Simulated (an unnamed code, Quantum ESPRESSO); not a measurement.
# Calculated records

**Complex bands of BaS, rock salt type, lattice constant set to 6.479 Å**

It takes space group Fm-3m (No. 225, cubic). Conventional cell: a = 6.479 Å, b = 6.479 Å, c = 6.479 Å, α = 90.00°, β = 90.00°, γ = 90.00°. Ba has 6 S at 3.24 Å nearest. S has 6 Ba at 3.24 Å nearest. Farther neighbours and most contacts between anions are not listed.

```
method                                                               : plane-wave DFT, LDA, PseudoDojo norm-conserving pseudopotentials (and 2 further levels or steps)
program                                                              : Quantum ESPRESSO 7.5 and the unnamed code
settings of one run                                                  : cutoff 40 Ry, fixed occupations, nbnd 20, SCF threshold 1.00e-9 Ry, dojo-sr-lda-0.4.1-standard potentials, 6×6×4 k-mesh, mpi ranks 2, pools 2, omp threads 1
notes                                                                : A semilocal gap is too small, often by a third to a half and by more in narrow-gap crystals, so real barriers decay faster. Spin-orbit coupling is left out; depending on the atoms that carry the levels of interest, it can split and shift them by tens to hundreds of meV.
gap on the SCF mesh                                                  : 2.01 eV
smallest κ at mid-gap among the four k points, at the zone centre    : 0.182 Å⁻¹
peak of the smallest κ in the stop band at the zone centre           : 0.193 Å⁻¹
peak of the smallest κ in the stop band at (1/2, 0)                  : 0.361 Å⁻¹
peak of the smallest κ in the stop band at (1/2, 1/2)                : 0.245 Å⁻¹
peak of the smallest κ in the stop band at (1/4, 0)                  : 0.255 Å⁻¹
energy of the peak at the zone centre, over the highest filled level : 1.44 eV
peak at the zone centre by unnamed                                   : 0.197 Å⁻¹
```

With a gap of 2.01 eV on the mesh, the smallest κ at mid-gap among the four k points, at the zone centre is 0.182 Å⁻¹ (LDA, PseudoDojo norm-conserving). For a barrier with the Fermi level at mid-gap the slowest state found, at the zone centre, loses a factor of ten in probability every 6.3 Å or so.

Measured cost of this study's runs, whether or not they are used above (LDA, BaS, 4 atoms), on shared hosts:

| program | run | k-mesh | cutoff | hardware | wall time |
| --- | --- | --- | --- | --- | --- |
| unnamed code | SCF and transmission | 6×6×4 | 420 eV | 2 threads of Arm Neoverse V2 | 37 s |

Each time is that of one step. Some steps read the files of earlier runs, which need not all be listed here.

[Logs are printed without paths, hosts, clocks, repeated set-up lines and the standing remarks that a program may print on its own settings, such as how far it seeks lower states.]

[Hosts, paths, dates, database ids (printed as entryN), source tags and the programs' standing remarks are cut or masked in the printed files.]

[Maps of the electrostatic potential energy from the unnamed code leave out the sawtooth potential of an applied field or a dipole correction, so their vacuum need not be flat; planar profiles and work functions include it.]
